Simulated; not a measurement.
# SiC/AlN/NbN: a contact from a semiconductor to a metal, part 2 of 3

Wanted: barrier heights, local density of states and T(E) for SiC/AlN/NbN. The semiconductor is SiC zinc blende(111), undoped, with its far face capped by hydrogen, and the metal is NbN rock salt(111), with AlN wurtzite(0001) between them (whole bilayers). After relaxation the nearest pair at the metal is N–Al at 1.86 Å, along the normal. The common net has a side of 3.097 Å, which strains the semiconductor by +0.0 %, the layer between by -1.1 % and the metal by -0.9 %, against typed lattice constants near PBE's. The first steps treat the bulk crystals alone.

PBE DFT, plane waves, PAW files (the session's first sound run).

So far, transmission at the Fermi level (a spin, zone mean): step 5 (the contact's transmission, atomic planes in the barrier 4 …) 1.6e-4. Also channels of the lower lead: step 5 0.0278.

**6. T(E) from the semiconductor into the metal, atomic planes in the barrier 8, gap between the electrodes 11.97 Å**

System of this step: SiC/AlN/NbN. The cell holds 37 atoms: 7 C, 7 Si, 11 N, 4 Al, 7 Nb and 1 H. Its edges and angles: a = 3.097 Å, b = 3.097 Å, c = 59.498 Å, α = 90.0°, β = 90.0°, γ = 120.0°. Regions: left electrode, 14 atoms (7 C and 7 Si); barrier, 8 atoms (4 N and 4 Al); right electrode, 14 atoms (7 N and 7 Nb). Vacuum lies along c.

A thicker layer between them.

Input file input.yaml:

```yaml
crystal:
  lattice:
    - [3.097, 0.0, 0.0]
    - [-1.5485, 2.6820806755, 0.0]
    - [0.0, 0.0, 59.497725982]
  atoms:
    - { symbol: C, position: [0.66666667, 0.33333333, 0.1361396569] }
    - { symbol: Si, position: [0.0, 0.0, 0.1467637492] }
    - { symbol: C, position: [0.0, 0.0, 0.1786399775] }
    - { symbol: Si, position: [0.33333333, 0.66666667, 0.1892640698] }
    - { symbol: C, position: [0.33333333, 0.66666667, 0.2211402981] }
    - { symbol: Si, position: [0.66666667, 0.33333333, 0.2317643905] }
    - { symbol: C, position: [0.66666667, 0.33333333, 0.2636406188] }
    - { symbol: Si, position: [0.0, 0.0, 0.2742647111] }
    - { symbol: C, position: [0.0, 0.0, 0.3061409394] }
    - { symbol: Si, position: [0.33333333, 0.66666667, 0.3167650317] }
    - { symbol: C, position: [0.33333333, 0.66666667, 0.34864126] }
    - { symbol: Si, position: [0.66666667, 0.33333333, 0.3592653524] }
    - { symbol: C, position: [0.66666667, 0.33333333, 0.3914426821] }
    - { symbol: Si, position: [0.0, 0.0, 0.4011873815] }
    - { symbol: "N", position: [0.0, 0.0, 0.4317595583] }
    - { symbol: Al, position: [0.33333333, 0.66666667, 0.4429376129] }
    - { symbol: "N", position: [0.33333333, 0.66666667, 0.4744402802] }
    - { symbol: Al, position: [0.0, 0.0, 0.4856591821] }
    - { symbol: "N", position: [0.0, 0.0, 0.5171637961] }
    - { symbol: Al, position: [0.33333333, 0.66666667, 0.5283729947] }
    - { symbol: "N", position: [0.33333333, 0.66666667, 0.5598942234] }
    - { symbol: Al, position: [0.0, 0.0, 0.5710471168] }
    - { symbol: "N", position: [0.0, 0.0, 0.6023729811] }
    - { symbol: Nb, position: [0.33333333, 0.66666667, 0.6219156153] }
    - { symbol: "N", position: [0.66666667, 0.33333333, 0.6438040504] }
    - { symbol: Nb, position: [0.0, 0.0, 0.6654899044] }
    - { symbol: "N", position: [0.33333333, 0.66666667, 0.6871757584] }
    - { symbol: Nb, position: [0.66666667, 0.33333333, 0.7088616125] }
    - { symbol: "N", position: [0.0, 0.0, 0.7305474665] }
    - { symbol: Nb, position: [0.33333333, 0.66666667, 0.7522333205] }
    - { symbol: "N", position: [0.66666667, 0.33333333, 0.7739191745] }
    - { symbol: Nb, position: [0.0, 0.0, 0.7956050286] }
    - { symbol: "N", position: [0.33333333, 0.66666667, 0.8172908826] }
    - { symbol: Nb, position: [0.66666667, 0.33333333, 0.8389767366] }
    - { symbol: "N", position: [0.0, 0.0, 0.8606625906] }
    - { symbol: Nb, position: [0.33333333, 0.66666667, 0.8823484447] }
    - { symbol: H, position: [0.66666667, 0.33333333, 0.1176515553] }
kpoints:
  mp_grid: { grid: [12, 12, 1] }
scf:
  occupations: { method: fermi_dirac, width: 0.1 }
  max_iter: 150
hamiltonian:
  xc: pbe
efield:
  axis: 3
  dipole_correction: true
output:
  transmission:
    kmesh: [18, 18]
    e_range: [-2.5, 2.5]
    de: 0.05
    leads: [[5, 7], [29, 31]]
  dos: { projected: true, e_range: [-6, 5], de: 0.05 }
  write_potential: true
  write_density: true
  volumetric_format: npy
```

Launch:

```console
> dft run input.yaml --threads 4 --pin off --max-ram 16384MiB --backend cpu --events-out ev --progress --plain --runs-dir out
```

The job ended after 6.1 min (4 threads of Arm Neoverse V1, shared host; peak memory 2.7 GiB).

This step gave:

| Item | Value |
| --- | --- |
| free energy | -44488.8552 eV |
| Fermi energy | 10.34 eV |
| transmission at the Fermi level (a spin, zone mean) | 1.45e-5 |
| potential step in the lower lead | 124.9 meV |

One spin. The transmission, zone mean by energy, zero at the Fermi level:

```
energy (eV)  transmission, zone mean
     -2.400                   7.2e-6
     -2.200                   3.4e-6
     -2.000                   5.9e-6
     -1.800                   8.1e-6
     -1.600                   3.3e-6
     -1.400                        0
     -1.200                        0
     -1.000                        0
     -0.800                        0
     -0.600                        0
     -0.400                        0
     -0.200                        0
      0.000                   1.4e-5
      0.200                   4.9e-5
      0.400                   8.6e-5
      0.600                   1.3e-4
      0.800                   1.7e-4
      1.000                   2.1e-4
      1.200                   2.5e-4
      1.400                   1.4e-4
      1.600                   3.2e-4
      1.800                  0.00237
      2.000                   0.0264
      2.050                   0.0698
      2.200                   0.0577
      2.400                    0.137
```

One spin. Open channels, zone mean against energy, zero at the Fermi level:

```
energy (eV)  lower lead  upper lead
     -2.400       0.787        0.75
     -2.200       0.620       0.824
     -2.000       0.435       0.975
     -1.800       0.287        1.07
     -1.600      0.0648        1.11
     -1.400           0        1.20
     -1.200           0        1.31
     -1.000           0        1.46
     -0.800           0         1.5
     -0.600           0        1.57
     -0.400           0        1.74
     -0.200           0        1.78
      0.000      0.0278        1.69
      0.200      0.0648        1.80
      0.400       0.120        1.93
      0.600       0.176        2.04
      0.800       0.213        2.21
      1.000       0.306        2.30
      1.200       0.343        2.45
      1.400       0.361        2.51
      1.600       0.472        2.19
      1.800       0.565        2.25
      2.000       0.602        2.12
      2.200       0.639        1.74
      2.400       0.843        1.53
```

Transmission over k1 and k2. At 0.0000 eV from the Fermi level.

Ten even steps from '_' (0.00 × 1e-4) to '@' (7.71 × 1e-4):
```
__++______________++________________
____________________________________
____________________________________
____________________________________
____________________________________
____________________________________
____________________________________
____________________________________
@@++______________________________++
____________________________________
____________________________________
____________________________________
____________________________________
____________________________________
____________________________________
____________________________________
__________________++______________++
@@________________@@________________
```
Columns: k1 (b1) from -0.5 to 0.444; rows upwards: k2 (b2) from -0.5 to 0.444.

Projected DOS an atom over height of the atomic layer and energy from the Fermi level. Layers: H C Si C Si C Si C Si C Si C Si C Si N Al N Al N Al N Al N Nb N Nb N Nb N Nb N Nb N Nb N Nb; projections on atoms miss part of the total, and the computed bands can run out at the top of the range; a column is the mean of 3 neighbouring layers, the last of those left over.

Values in states/eV, 22 rows by 13 columns, each cell a mean:
```
0.21 0.19 0.19 0.14 0.21 0.14 0.16 0.17 0.43 0.39 0.42 0.37 0.42
0.24 0.24 0.29 0.24 0.27 0.14 0.25 0.26 0.57 0.52 0.65 0.57 0.82
0.26 0.29 0.32 0.27 0.41 0.23 0.32 0.38 0.50 0.46 0.53 0.49 0.85
0.23 0.30 0.41 0.31 0.30 0.23 0.46 0.23 0.39 0.34 0.48 0.34 0.84
0.17 0.13 0.16 0.19 0.29 0.31 0.35 0.14 0.93 0.53 0.88 0.36 0.95
0.13 0.16 0.18 0.17 0.30 0.43 0.27 0.11 1.21 0.76 1.21 0.72 1.77
0.04 0.09 0.10 0.11 0.16 0.19 0.11 0.07 1.22 0.85 1.37 0.96 1.98
0.03 0.08 0.09 0.10 0.16 0.11 0.02 0.06 1.07 0.71 1.05 0.74 1.97
0.01 0.04 0.06 0.05 0.07 0.05 0.00 0.05 0.80 0.45 0.80 0.57 1.19
0.00 0.01 0.03 0.04 0.10 0.04 0.00 0.05 0.65 0.37 0.57 0.47 1.01
0.00 0.00 0.01 0.02 0.05 0.02 0.00 0.05 0.50 0.37 0.57 0.34 1.73
0.00 0.00 0.00 0.00 0.00 0.00 0.00 0.05 0.39 0.28 0.44 0.22 1.74
0.02 0.01 0.00 0.00 0.00 0.00 0.00 0.06 0.36 0.32 0.40 0.22 1.24
0.13 0.13 0.08 0.05 0.00 0.00 0.00 0.04 0.20 0.18 0.28 0.21 0.71
0.22 0.40 0.27 0.28 0.03 0.00 0.00 0.05 0.17 0.19 0.26 0.23 0.56
0.30 0.60 0.41 0.48 0.10 0.01 0.02 0.34 0.16 0.15 0.16 0.16 0.28
0.35 0.64 0.42 0.65 0.27 0.07 0.18 1.14 0.36 0.11 0.12 0.10 0.13
0.32 0.62 0.46 0.63 0.42 0.25 0.55 1.08 0.22 0.09 0.07 0.06 0.05
0.32 0.61 0.49 0.57 0.44 0.59 0.72 0.81 0.24 0.21 0.16 0.14 0.07
0.33 0.61 0.49 0.61 0.53 0.87 0.61 0.57 0.31 0.39 0.31 0.39 0.24
0.32 0.43 0.33 0.49 0.42 0.87 0.40 0.57 0.57 0.64 0.56 0.70 0.41
0.36 0.34 0.33 0.42 0.39 0.78 0.31 0.43 1.14 1.44 1.25 1.36 0.60
```
Columns: height of the atomic layer (Å) from 7.94 to 52.5 (not evenly spaced); rows upwards: energy from the Fermi level (eV) from -6 to 5.

The semiconductor's channels close between -1.55 and -0.15 eV. In the worse lead the potential repeats within 125 meV, which the program flags as too much for a lead, so a field runs through the lead, as a polar stacking gives, or the lead is short. At one or more of this run's solves the program warned of density in the dipole ramp over its bound, where dipole, forces and levels can be off.

**7. The contact's transmission, atomic planes in the barrier 12, gap between the electrodes 17.05 Å**

System of this step: SiC/AlN/NbN. The cell holds 41 atoms: 7 C, 7 Si, 13 N, 6 Al, 7 Nb and 1 H. Its edges and angles: a = 3.097 Å, b = 3.097 Å, c = 64.582 Å, α = 90.0°, β = 90.0°, γ = 120.0°. Regions: left electrode, 14 atoms (7 C and 7 Si); barrier, 12 atoms (6 N and 6 Al); right electrode, 14 atoms (7 N and 7 Nb). Vacuum lies along c.

Input file input.yaml:

```yaml
crystal:
  lattice:
    - [3.097, 0.0, 0.0]
    - [-1.5485, 2.6820806755, 0.0]
    - [0.0, 0.0, 64.5820412788]
  atoms:
    - { symbol: C, position: [0.66666667, 0.33333333, 0.125421864] }
    - { symbol: Si, position: [0.0, 0.0, 0.1352095592] }
    - { symbol: C, position: [0.0, 0.0, 0.164576285] }
    - { symbol: Si, position: [0.33333333, 0.66666667, 0.1743639802] }
    - { symbol: C, position: [0.33333333, 0.66666667, 0.203730706] }
    - { symbol: Si, position: [0.66666667, 0.33333333, 0.2135184011] }
    - { symbol: C, position: [0.66666667, 0.33333333, 0.2428851269] }
    - { symbol: Si, position: [0.0, 0.0, 0.2526728221] }
    - { symbol: C, position: [0.0, 0.0, 0.2820395479] }
    - { symbol: Si, position: [0.33333333, 0.66666667, 0.2918272431] }
    - { symbol: C, position: [0.33333333, 0.66666667, 0.3211939688] }
    - { symbol: Si, position: [0.66666667, 0.33333333, 0.330981664] }
    - { symbol: C, position: [0.66666667, 0.33333333, 0.3606257866] }
    - { symbol: Si, position: [0.0, 0.0, 0.3696033203] }
    - { symbol: "N", position: [0.0, 0.0, 0.397768658] }
    - { symbol: Al, position: [0.33333333, 0.66666667, 0.408066704] }
    - { symbol: "N", position: [0.33333333, 0.66666667, 0.4370892779] }
    - { symbol: Al, position: [0.0, 0.0, 0.4474249554] }
    - { symbol: "N", position: [0.0, 0.0, 0.4764493228] }
    - { symbol: Al, position: [0.33333333, 0.66666667, 0.4867760608] }
    - { symbol: "N", position: [0.33333333, 0.66666667, 0.5158157349] }
    - { symbol: Al, position: [0.0, 0.0, 0.5261514124] }
    - { symbol: "N", position: [0.0, 0.0, 0.5551757798] }
    - { symbol: Al, position: [0.33333333, 0.66666667, 0.5655025178] }
    - { symbol: "N", position: [0.33333333, 0.66666667, 0.5945421919] }
    - { symbol: Al, position: [0.0, 0.0, 0.6048170576] }
    - { symbol: "N", position: [0.0, 0.0, 0.6336767475] }
    - { symbol: Nb, position: [0.33333333, 0.66666667, 0.6516808593] }
    - { symbol: "N", position: [0.66666667, 0.33333333, 0.6718460955] }
    - { symbol: Nb, position: [0.0, 0.0, 0.6918246991] }
    - { symbol: "N", position: [0.33333333, 0.66666667, 0.7118033026] }
    - { symbol: Nb, position: [0.66666667, 0.33333333, 0.7317819062] }
    - { symbol: "N", position: [0.0, 0.0, 0.7517605098] }
    - { symbol: Nb, position: [0.33333333, 0.66666667, 0.7717391134] }
    - { symbol: "N", position: [0.66666667, 0.33333333, 0.7917177169] }
    - { symbol: Nb, position: [0.0, 0.0, 0.8116963205] }
    - { symbol: "N", position: [0.33333333, 0.66666667, 0.8316749241] }
    - { symbol: Nb, position: [0.66666667, 0.33333333, 0.8516535276] }
    - { symbol: "N", position: [0.0, 0.0, 0.8716321312] }
    - { symbol: Nb, position: [0.33333333, 0.66666667, 0.8916107348] }
    - { symbol: H, position: [0.66666667, 0.33333333, 0.1083892652] }
kpoints:
  mp_grid: { grid: [12, 12, 1] }
scf:
  occupations: { method: fermi_dirac, width: 0.1 }
  max_iter: 150
hamiltonian:
  xc: pbe
efield:
  axis: 3
  dipole_correction: true
output:
  transmission:
    kmesh: [18, 18]
    e_range: [-2.5, 2.5]
    de: 0.05
    leads: [[5, 7], [33, 35]]
  dos: { projected: true, e_range: [-6, 5], de: 0.05 }
  write_potential: true
  write_density: true
  volumetric_format: npy
```

Run time: 7.9 min. Hardware: 4 threads; peak memory 3.1 GiB; 31 min of CPU time.

The semiconductor's channels close between -1.55 and -0.15 eV. In the worse lead the potential repeats within 124 meV, which the program flags as too much for a lead, so a field runs through the lead, as a polar stacking gives, or the lead is short. At one or more of this run's solves the program warned of density in the dipole ramp over its bound, where dipole, forces and levels can be off.

**8. Comparing the runs**

Times are for 4 threads of Arm Neoverse V1, shared host. The series side by side:

```
no.  gap between the electrodes (Å)  potential step in the lower lead (meV)     time  memory (GiB)
  1                            6.89                                   126.7  4.5 min           2.3
  2                           11.97                                   124.9  6.1 min           2.7
  3                           17.05                                   123.9  7.9 min           3.1
```

The runs together. Table of transmission, zone mean by energy, zero at the Fermi level:

```
energy (eV)     6.89    11.97    17.05
     -2.400   5.0e-4   7.2e-6   1.6e-7
     -2.200   2.8e-4   3.4e-6   5.5e-8
     -2.000   2.1e-4   5.9e-6   3.5e-7
     -1.800   1.9e-4   8.1e-6   4.9e-7
     -1.600   6.6e-5   3.3e-6   1.9e-7
     -1.400        0        0        0
     -1.200        0        0        0
     -1.000        0        0        0
     -0.800        0        0        0
     -0.600        0        0        0
     -0.400        0        0        0
     -0.200        0        0        0
      0.000   1.6e-4   1.4e-5   1.3e-7
      0.200   5.0e-4   4.9e-5   5.0e-7
      0.400   8.9e-4   8.6e-5   9.3e-7
      0.600  0.00125   1.3e-4   1.7e-6
      0.800  0.00123   1.7e-4   3.4e-6
      1.000  0.00237   2.1e-4   5.9e-6
      1.200  0.00463   2.5e-4   1.0e-5
      1.400  0.00723   1.4e-4   1.3e-5
      1.600   0.0154   3.2e-4   1.6e-4
      1.800   0.0260  0.00237  0.00253
      1.850   0.0334  0.00890  0.00774
      2.000   0.0402   0.0264  0.00359
      2.200   0.0547   0.0577  0.00653
      2.400    0.139    0.137   0.0221
```

(Part 2 of 3 ends here.)

[Logs are printed without paths, hosts, clocks, repeated set-up lines and the standing remarks that a program may print on its own settings, such as how far it seeks lower states.]

[Hosts, paths, dates, database ids (printed as entryN), source tags and the programs' standing remarks are cut or masked in the printed files.]
